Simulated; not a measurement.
# Dielectric response of LiF (110) films, part 6 of 7

How well do thin rocksalt LiF (110) films screen a perpendicular field?

Plane-wave DFT, PBEsol, built-in PAW (the session's first sound run).

So far, equivalent conductor thickness p/(ε₀AE) (Å): step 6 (response with the atoms held, 10 atoms, units 5) 4.06; step 22 (16 atoms, units 8, ions relaxed) 10.7; step 27 (18 atoms, units 9) 7.00; step 32 (24 atoms, units 12) 9.20; step 35 (24 atoms, units 12, ions relaxed) 15.8.

### 36. Relaxing the film, 32 atoms, units 16

This step: plane-wave DFT, PBEsol, built-in PAW.

System of this step: LiF (110), 16 units. The cell holds 32 atoms: 16 Li and 16 F. Cell: a = 2.850 Å, b = 4.030 Å, c = 39.372 Å, α = 90.0°, β = 90.0°, γ = 90.0°. It derives from LiF (rocksalt LiF). Vacuum lies along c.

The next thickness, treated alike, so that differences show the interior and the faces cancel.

Input file input.yaml:

```yaml
crystal:
  lattice:
    - [2.84964033, 0.0, 0.0]
    - [0.0, 4.03, 0.0]
    - [0.0, 0.0, 39.3723024614]
  atoms:
    - { symbol: Li, position: [0.5, 0.5, 0.2285870888] }
    - { symbol: F, position: [0.5, 0.0, 0.2285870888] }
    - { symbol: Li, position: [0.0, 0.0, 0.264775477] }
    - { symbol: F, position: [0.0, 0.5, 0.264775477] }
    - { symbol: Li, position: [0.5, 0.5, 0.3009638651] }
    - { symbol: F, position: [0.5, 0.0, 0.3009638651] }
    - { symbol: Li, position: [0.0, 0.0, 0.3371522533] }
    - { symbol: F, position: [0.0, 0.5, 0.3371522533] }
    - { symbol: Li, position: [0.5, 0.5, 0.3733406415] }
    - { symbol: F, position: [0.5, 0.0, 0.3733406415] }
    - { symbol: Li, position: [0.0, 0.0, 0.4095290296] }
    - { symbol: F, position: [0.0, 0.5, 0.4095290296] }
    - { symbol: Li, position: [0.5, 0.5, 0.4457174178] }
    - { symbol: F, position: [0.5, 0.0, 0.4457174178] }
    - { symbol: Li, position: [0.0, 0.0, 0.4819058059] }
    - { symbol: F, position: [0.0, 0.5, 0.4819058059] }
    - { symbol: Li, position: [0.5, 0.5, 0.5180941941] }
    - { symbol: F, position: [0.5, 0.0, 0.5180941941] }
    - { symbol: Li, position: [0.0, 0.0, 0.5542825822] }
    - { symbol: F, position: [0.0, 0.5, 0.5542825822] }
    - { symbol: Li, position: [0.5, 0.5, 0.5904709704] }
    - { symbol: F, position: [0.5, 0.0, 0.5904709704] }
    - { symbol: Li, position: [0.0, 0.0, 0.6266593585] }
    - { symbol: F, position: [0.0, 0.5, 0.6266593585] }
    - { symbol: Li, position: [0.5, 0.5, 0.6628477467] }
    - { symbol: F, position: [0.5, 0.0, 0.6628477467] }
    - { symbol: Li, position: [0.0, 0.0, 0.6990361349] }
    - { symbol: F, position: [0.0, 0.5, 0.6990361349] }
    - { symbol: Li, position: [0.5, 0.5, 0.735224523] }
    - { symbol: F, position: [0.5, 0.0, 0.735224523] }
    - { symbol: Li, position: [0.0, 0.0, 0.7714129112] }
    - { symbol: F, position: [0.0, 0.5, 0.7714129112] }
kpoints:
  mp_grid: { grid: [10, 6, 1] }
hamiltonian:
  xc: pbesol
scf:
  occupations: { method: fixed }
  convergence: { dr2_threshold: 1.0e-09 }
efield:
  axis: 3
  dipole_correction: true
  ramp_position: 0.97
  ramp_width: 0.06
relax:
  f_tol: 0.003
  max_steps: 100
output:
  write_potential: true
  write_density: true
  volumetric_format: npy
```

The run is started by

```
$ dft run input.yaml --threads 4 --pin off --max-ram 16384MiB --backend cpu --events-out ev --progress --plain --runs-dir out
```

Numbers of over 12 decimals in the logs are rounded to 6 here.

Log:

```text
[...]
Crystal: 32 atoms, lattice volume = 452.154 Å³
Basis set: ecut = 420 eV, 8883 PW (Γ), exchange–correlation on 40×54×540 points (8 copies of the dense FFT grid, shifted against one another)
Bands: 112, of which v1, the nominal top of the filled ones, is band 80 counted from 1 (79 counted from 0)
Symmetry: 4 space group operations
k-points: 24 of 60
[...]
- { symbol: Li, position: [0.5, 0.5, 0.661955] }
    - { symbol: F, position: [0.5, 0.0, 0.661585] }
    - { symbol: Li, position: [0.0, 0.0, 0.696475] }
    - { symbol: F, position: [0.0, 0.5, 0.697235] }
    - { symbol: Li, position: [0.5, 0.5, 0.735800] }
    - { symbol: F, position: [0.5, 0.0, 0.734020] }
    - { symbol: Li, position: [0.0, 0.0, 0.764940] }
    - { symbol: F, position: [0.0, 0.5, 0.768178] }
[key lines of the parts left out:]
SCF converged after 5 iterations
Free energy (F): -16103.719691 eV
Fermi energy:    -2.115594 eV
Dipole field:    D = -0.000000 V/Å  (p = -0.000001 e·Å, saw-weighted, corrected)
Work function:   Φ+ = 7.2019 eV   Φ− = 7.2018 eV
```

The job ended after 3.5 min (4 threads of Arm Neoverse V1, shared host; peak memory 1.6 GiB).

Running mean over 1.425 Å of the planar mean; the ramp of the sawtooth is left out. The electron's electrostatic potential energy less the highest filled level by z:

```
z (Å)  electron's electrostatic potential energy less the highest filled level (eV)
    4                                                                          7.20
    5                                                                          7.20
    6                                                                          7.20
    7                                                                          7.17
    8                                                                          6.28
    9                                                                         0.704
   10                                                                        -0.825
   11                                                                         0.477
   12                                                                         0.132
   13                                                                       -0.0521
   14                                                                         0.131
   15                                                                        0.0774
   16                                                                        0.0835
   17                                                                        0.0708
   18                                                                        0.0632
   19                                                                         0.105
   20                                                                        0.0740
   21                                                                        0.0484
   22                                                                        0.0997
   23                                                                        0.0921
   24                                                                        0.0251
   25                                                                         0.134
   26                                                                        0.0826
   27                                                                       -0.0675
   28                                                                         0.523
   29                                                                        -0.257
   30                                                                        -0.279
   31                                                                          4.27
   32                                                                          7.11
   33                                                                          7.20
   34                                                                          7.20
   35                                                                          7.20
```

The relaxation took 6 steps and lowered the energy by 0.19 eV; the largest force on the free atoms ends at 3.6e-4 eV/Å.

The gap is 6.26 eV, with the valence edge 7.20 eV and the conduction edge 0.94 eV under the upper vacuum level.

### 37. The series together

Times are for 4 threads of Arm Neoverse V1, shared host. The series side by side:

```
no.  units  gap by band count (eV)  ionisation energy, upper face (eV)  electron affinity, upper face (eV)     time  memory (GiB)
  1      5                   6.186                               7.148                              0.9623     22 s          0.59
  2      6                   6.274                               7.224                              0.9503     37 s          0.69
  3      8                   6.264                               7.206                              0.9418     51 s          0.84
  4      9                   6.259                               7.200                              0.9404     65 s          0.92
  5     12                   6.262                               7.202                              0.9397  1.9 min           1.2
  6     16                   6.262                               7.202                              0.9397  3.5 min           1.6
```

The valence density, planar mean (5) oscillates, so the rows of the table below give means over windows of 1 Å about each position, cut where the curve ends. Its maxima inside the range that stand out by 2 % of the span (Å: e/Å³): 9.2: 1.05, 10.4: 1.10, 11.8: 1.10, 13.3: 1.10, 14.5: 1.05. Its minima: 9.8: 0.293, 11.1: 0.225, 12.6: 0.225, 13.9: 0.293.

The runs together. Table of valence density, planar mean by z; means over each step:

```
z (Å)  5 (e/Å³)  6 (e/Å³)  8 (e/Å³)  9 (e/Å³)  12 (e/Å³)  16 (e/Å³)
    6    5.6e-5    5.5e-5    5.4e-5    5.3e-5     5.0e-5     4.6e-5
    7   0.00142   0.00140   0.00136   0.00135    0.00126    0.00117
    8    0.0525    0.0537    0.0498    0.0503     0.0459     0.0416
    9     0.722     0.716     0.716     0.707      0.700      0.697
   10     0.638     0.640     0.636     0.636      0.633      0.615
   11     0.459     0.450     0.459     0.463      0.470      0.483
   12     0.721     0.734     0.730     0.730      0.733      0.739
   13     0.651     0.686     0.674     0.670      0.667      0.647
   14     0.568     0.415     0.458     0.465      0.462      0.466
   15     0.523     0.704     0.660     0.654      0.665      0.678
   16    0.0165     0.735     0.737     0.732      0.733      0.721
   17    5.3e-4    0.0860     0.470     0.538      0.511      0.502
   18    2.2e-5   0.00212     0.626     0.516      0.557      0.571
   19         0    8.2e-5     0.704     0.756      0.748      0.752
   20         0    3.6e-6    0.0456     0.687      0.607      0.596
   21         0         0   0.00126     0.225      0.491      0.488
   22         0         0    5.0e-5   0.00508      0.687      0.707
   23         0         0    2.2e-6    1.9e-4      0.680      0.693
```

### 38. Single point on the relaxed film, 32 atoms, units 16

The next thickness, treated alike, so that differences show the interior and the faces cancel.

Input file input.yaml:

```yaml
crystal:
  lattice:
    - [2.84964033, 0.0, 0.0]
    - [0.0, 4.03, 0.0]
    - [0.0, 0.0, 39.3723024614]
  atoms:
    - { symbol: Li, position: [0.5, 0.5, 0.2350598917] }
    - { symbol: F, position: [0.5, 0.0, 0.2318215428] }
    - { symbol: Li, position: [0.0, 0.0, 0.2641998385] }
    - { symbol: F, position: [0.0, 0.5, 0.2659798181] }
    - { symbol: Li, position: [0.5, 0.5, 0.3035245121] }
    - { symbol: F, position: [0.5, 0.0, 0.3027646083] }
    - { symbol: Li, position: [0.0, 0.0, 0.3380454805] }
    - { symbol: F, position: [0.0, 0.5, 0.3384152598] }
    - { symbol: Li, position: [0.5, 0.5, 0.3745579076] }
    - { symbol: F, position: [0.5, 0.0, 0.3743859273] }
    - { symbol: Li, position: [0.0, 0.0, 0.4101824965] }
    - { symbol: F, position: [0.0, 0.5, 0.4102658136] }
    - { symbol: Li, position: [0.5, 0.5, 0.4461997542] }
    - { symbol: F, position: [0.5, 0.0, 0.4461571729] }
    - { symbol: Li, position: [0.0, 0.0, 0.4820297128] }
    - { symbol: F, position: [0.0, 0.5, 0.4820566676] }
    - { symbol: Li, position: [0.5, 0.5, 0.5179702828] }
    - { symbol: F, position: [0.5, 0.0, 0.5179433326] }
    - { symbol: Li, position: [0.0, 0.0, 0.5538002419] }
    - { symbol: F, position: [0.0, 0.5, 0.5538428277] }
    - { symbol: Li, position: [0.5, 0.5, 0.5898175007] }
    - { symbol: F, position: [0.5, 0.0, 0.5897341869] }
    - { symbol: Li, position: [0.0, 0.0, 0.6254420909] }
    - { symbol: F, position: [0.0, 0.5, 0.6256140735] }
    - { symbol: Li, position: [0.5, 0.5, 0.6619545195] }
    - { symbol: F, position: [0.5, 0.0, 0.6615847412] }
    - { symbol: Li, position: [0.0, 0.0, 0.6964754888] }
    - { symbol: F, position: [0.0, 0.5, 0.6972353932] }
    - { symbol: Li, position: [0.5, 0.5, 0.7358001633] }
    - { symbol: F, position: [0.5, 0.0, 0.7340201837] }
    - { symbol: Li, position: [0.0, 0.0, 0.7649401098] }
    - { symbol: F, position: [0.0, 0.5, 0.7681784592] }
kpoints:
  mp_grid: { grid: [10, 6, 1] }
hamiltonian:
  xc: pbesol
scf:
  occupations: { method: fixed }
  convergence: { dr2_threshold: 1.0e-09 }
efield:
  axis: 3
  dipole_correction: true
  ramp_position: 0.97
  ramp_width: 0.06
output:
  eigenvalues: true
  dos: { projected: true, e_range: [-7, 7] }
  write_potential: true
  write_density: true
  volumetric_format: npy
checkpoint:
  write: end16.run
  compress: false
  write_wavefunctions: false
```

Log:

```text
[...]
Crystal: 32 atoms, lattice volume = 452.154 Å³
Basis set: ecut = 420 eV, 8883 PW (Γ)
Bands: 112, of which v1, the nominal top of the filled ones, is band 80 counted from 1 (79 counted from 0)
Symmetry: 4 space group operations
k-points: 24 of 60
[...]
k-point 1: bands = [... 76 lower, -2.7216, -2.7198, -2.1274, -2.1268, 4.3836, 4.3874, 5.4524, 5.9729, ... 28 higher]
  k-point 2: bands = [... 76 lower, -2.6998, -2.6993, -2.1502, -2.1496, 5.0603, 5.0630, 6.2102, 6.7083, ... 28 higher]
  k-point 23: bands = [... 76 lower, -2.8799, -2.8792, -2.5967, -2.5961, 7.4173, 7.4180, 7.9997, 8.0007, ... 28 higher]
[key lines of the parts left out:]
SCF converged after 9 iterations
Free energy (F): -16103.720059 eV
Fermi energy:    -2.115352 eV
Dipole field:    D = -0.000004 V/Å  (p = -0.000009 e·Å, saw-weighted, corrected)
Work function:   Φ+ = 7.2018 eV   Φ− = 7.2016 eV
```

Run time: 67 s. Hardware: 4 threads; peak memory 2 GiB.

Running mean over 1.425 Å of the planar mean; the ramp of the sawtooth is left out. The electron's electrostatic potential energy less the highest filled level by z:

```
z (Å)  electron's electrostatic potential energy less the highest filled level (eV)
    4                                                                          7.20
    6                                                                          7.20
    8                                                                          6.28
   10                                                                        -0.825
   12                                                                         0.132
   14                                                                         0.131
   16                                                                        0.0832
   18                                                                        0.0630
   20                                                                        0.0737
   22                                                                        0.0994
   24                                                                        0.0249
   26                                                                        0.0824
   28                                                                         0.523
   30                                                                        -0.279
   32                                                                          7.11
   34                                                                          7.20
```

The gap is 6.26 eV, with the valence edge 7.20 eV and the conduction edge 0.94 eV under the upper vacuum level.

### 39. Atoms held, 32 atoms, units 16, field 0.05 V/Å

input.yaml: that of step 38 with these lines changed.

```diff
@@ -44,3 +44,3 @@
   occupations: { method: fixed }
-  convergence: { dr2_threshold: 1.0e-09 }
+  convergence: { dr2_threshold: 1.0e-10 }
 efield:
@@ -50,5 +50,4 @@
   ramp_width: 0.06
+  amplitude: 0.05
 output:
-  eigenvalues: true
-  dos: { projected: true, e_range: [-7, 7] }
   write_potential: true
@@ -56,5 +55 @@
   volumetric_format: npy
-checkpoint:
-  write: end16.run
-  compress: false
-  write_wavefunctions: false
```

Log:

```text
[...]
Crystal: 32 atoms, lattice volume = 452.154 Å³
Basis set: ecut = 420 eV, 8883 PW (Γ)
Bands: 112, of which v1, the nominal top of the filled ones, is band 80 counted from 1 (79 counted from 0)
Symmetry: 4 space group operations
k-points: 24 of 60
[...]
k-point 0: bands = [... 76 lower, -2.6245, -2.5164, -2.3680, -1.8633, 3.8206, 4.4705, 4.9591, 5.8487, ... 28 higher]
  k-point 1: bands = [... 76 lower, -2.6548, -2.4901, -2.3797, -1.8745, 4.0586, 4.7077, 5.2132, 6.1049, ... 28 higher]
  k-point 2: bands = [... 76 lower, -2.7010, -2.4548, -2.4027, -1.8970, 4.7385, 5.3809, 5.9637, 6.8430, ... 28 higher]
  k-point 23: bands = [... 76 lower, -2.8320, -2.8252, -2.6305, -2.3621, 7.1777, 7.6498, 7.9544, 8.0049, ... 28 higher]
[key lines of the parts left out:]
SCF converged after 12 iterations
Free energy (F): -16103.721021 eV
Fermi energy:    -1.863250 eV
Dipole field:    D = 0.015414 V/Å  (p = 0.038517 e·Å, saw-weighted, corrected)
```

The job ended after 75 s (4 threads; peak memory 2 GiB).

The dipole is 0.0385 e·Å, and the gap on the mesh 5.684 eV.

### 40. Atoms held, 32 atoms, units 16, field -0.05 V/Å

input.yaml: that of step 39 with these lines changed.

```diff
@@ -50,3 +50,3 @@
   ramp_width: 0.06
-  amplitude: 0.05
+  amplitude: -0.05
 output:
```

Log:

```text
[...]
Crystal: 32 atoms, lattice volume = 452.154 Å³
Basis set: ecut = 420 eV, 8883 PW (Γ)
Bands: 112, of which v1, the nominal top of the filled ones, is band 80 counted from 1 (79 counted from 0)
Symmetry: 4 space group operations
k-points: 24 of 60
[...]
k-point 0: bands = [... 76 lower, -2.6248, -2.5169, -2.3675, -1.8638, 3.8209, 4.4703, 4.9609, 5.8479, ... 28 higher]
  k-point 1: bands = [... 76 lower, -2.6551, -2.4906, -2.3791, -1.8751, 4.0588, 4.7075, 5.2149, 6.1040, ... 28 higher]
  k-point 2: bands = [... 76 lower, -2.7013, -2.4553, -2.4022, -1.8976, 4.7387, 5.3807, 5.9655, 6.8422, ... 28 higher]
  k-point 23: bands = [... 76 lower, -2.8321, -2.8246, -2.6312, -2.3627, 7.1771, 7.6505, 7.9554, 8.0039, ... 28 higher]
[key lines of the parts left out:]
SCF converged after 12 iterations
Free energy (F): -16103.721022 eV
Fermi energy:    -1.863807 eV
Dipole field:    D = -0.015421 V/Å  (p = -0.038534 e·Å, saw-weighted, corrected)
```

Run time: 75 s. Hardware: 4 threads; peak memory 2 GiB; 4.9 min of CPU time.

The dipole is -0.0385 e·Å, and the gap on the mesh 5.685 eV.

### 41. Response with the atoms held, 32 atoms, units 16

This step: plane-wave DFT, PBEsol, built-in PAW; response to a field along the normal, atoms held.

Local field over the applied field, running mean. From the potentials at -0.05 and 0.05 V/Å; running mean over 1.425 Å, taken twice. Local field over applied field against z:

z (Å), local field over applied field and a bar from the least value:
```
        5      1.000 ##############################
        6      0.996 ##############################
        7      0.958 ############################
        8      0.782 ##################
        9      0.521 ####
       10      0.449 
       11      0.484 ##
       12      0.481 ##
       13      0.477 ##
       14      0.481 ##
       15      0.480 ##
       16      0.480 ##
       17      0.480 ##
       18      0.480 ##
       19      0.480 ##
       20      0.480 ##
       21      0.480 ##
       22      0.480 ##
       23      0.480 ##
       24      0.480 ##
       25      0.481 ##
       26      0.479 ##
       27      0.477 ##
       28      0.487 ##
       29      0.463 #
       30      0.466 #
       31      0.678 ############
       32      0.914 #########################
       33      0.989 #############################
       34      0.999 ##############################
```

The induced dipole is that of a conductor 12.14 Å thick.

### 42. Electronic ε from the series

This step: plane-wave DFT, PBEsol, built-in PAW; permittivity from the thickness series, atoms held.

Each added layer adds t(1 − 1/ε) to the dipole term, so the slope against thickness gives ε without a choice of where the film ends.

This step gave:

- slope: 0.5197
- intercept of the fit: 1.164 Å
- ε of the interior: 2.082

The equivalent conductor thickness by distance between the outer atoms:

```
distance between the outer atoms (Å)  equivalent conductor thickness (Å)
                                5.57                                4.07
                                6.99                                4.79
                                9.81                                6.26
                               11.22                                7.00
                               15.46                                9.20
                               21.12                                12.1
```

By hand, from the thinnest and the thickest film: slope = (12.141 − 4.065) / (21.118 − 5.569) = 0.519, so ε = 1/(1 − 0.519) = 2.08.

### 43. Static ε from the series

This step: plane-wave DFT, PBEsol, built-in PAW; permittivity from the thickness series, atoms relaxed.

The same fit for the relaxed films. The nearer its slope lies to 1, the more ε hangs on small errors.

This step gave:

| Property | Result |
| --- | --- |
| slope | 0.8847 |
| intercept of the fit | 2.089 Å |
| ε of the interior | 8.670 |

(Continued in part 7 of 7.)

[Logs are printed without paths, hosts, clocks, repeated set-up lines and the standing remarks that a program may print on its own settings, such as how far it seeks lower states.]

[Hosts, paths, dates, database ids (printed as entryN), source tags and the programs' standing remarks are cut or masked in the printed files.]

[Maps of the electrostatic potential energy from the program leave out the sawtooth potential of an applied field or a dipole correction, so their vacuum need not be flat; planar profiles and work functions include it.]
